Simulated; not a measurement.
Records of electronic-structure calculations.

**The graphene bilayer (AB) between two gates**

The cell holds 4 atoms: 4 C. Its edges and angles: a = 2.445 Å, b = 2.445 Å, c = 36.716 Å, α = 90.0°, β = 90.0°, γ = 120.0°. Regions: layer 1: graphene, 2 atoms (2 C); layer 2: graphene, 2 atoms (2 C). Vacuum lies along c.

| Property | Result |
| --- | --- |
| method | plane-wave DFT, LDA, built-in PAW (and 1 further level or step) |
| program | unnamed code |
| settings of one run | cutoff 420 eV, 66×66×1 k-mesh, Fermi-Dirac occupations, smearing width 0.02585 eV, 2 layers, stack graphene bilayer (AB), gates two, opposite, displacement field 0, distance from the layer to a gate 5 Å |
| cost | 9 runs, 5.4 min in all on 4 threads of Arm Neoverse V2, shared host (the runs of this entry) |
| notes | The program’s warnings: xc potential rough in thin density. |
| gap with uncharged gates | none |
| electrostatic distance between the gates | 8.68 Å |
| geometric distance between the gates | 13.3 Å |
| gap at 3.62 V/nm | 0.251 eV |

The field opens a gap, 0.25 eV at 3.6 V/nm. The layers screen the field: the voltage is that of a vacuum gap 4.6 Å narrower than the real distance.

[Hosts, paths, dates, database ids (printed as entryN), source tags and the programs' standing remarks are cut or masked in the printed files.]

[Maps of the electrostatic potential energy from the program leave out the sawtooth potential of an applied field or a dipole correction, so their vacuum need not be flat; planar profiles and work functions include it.]
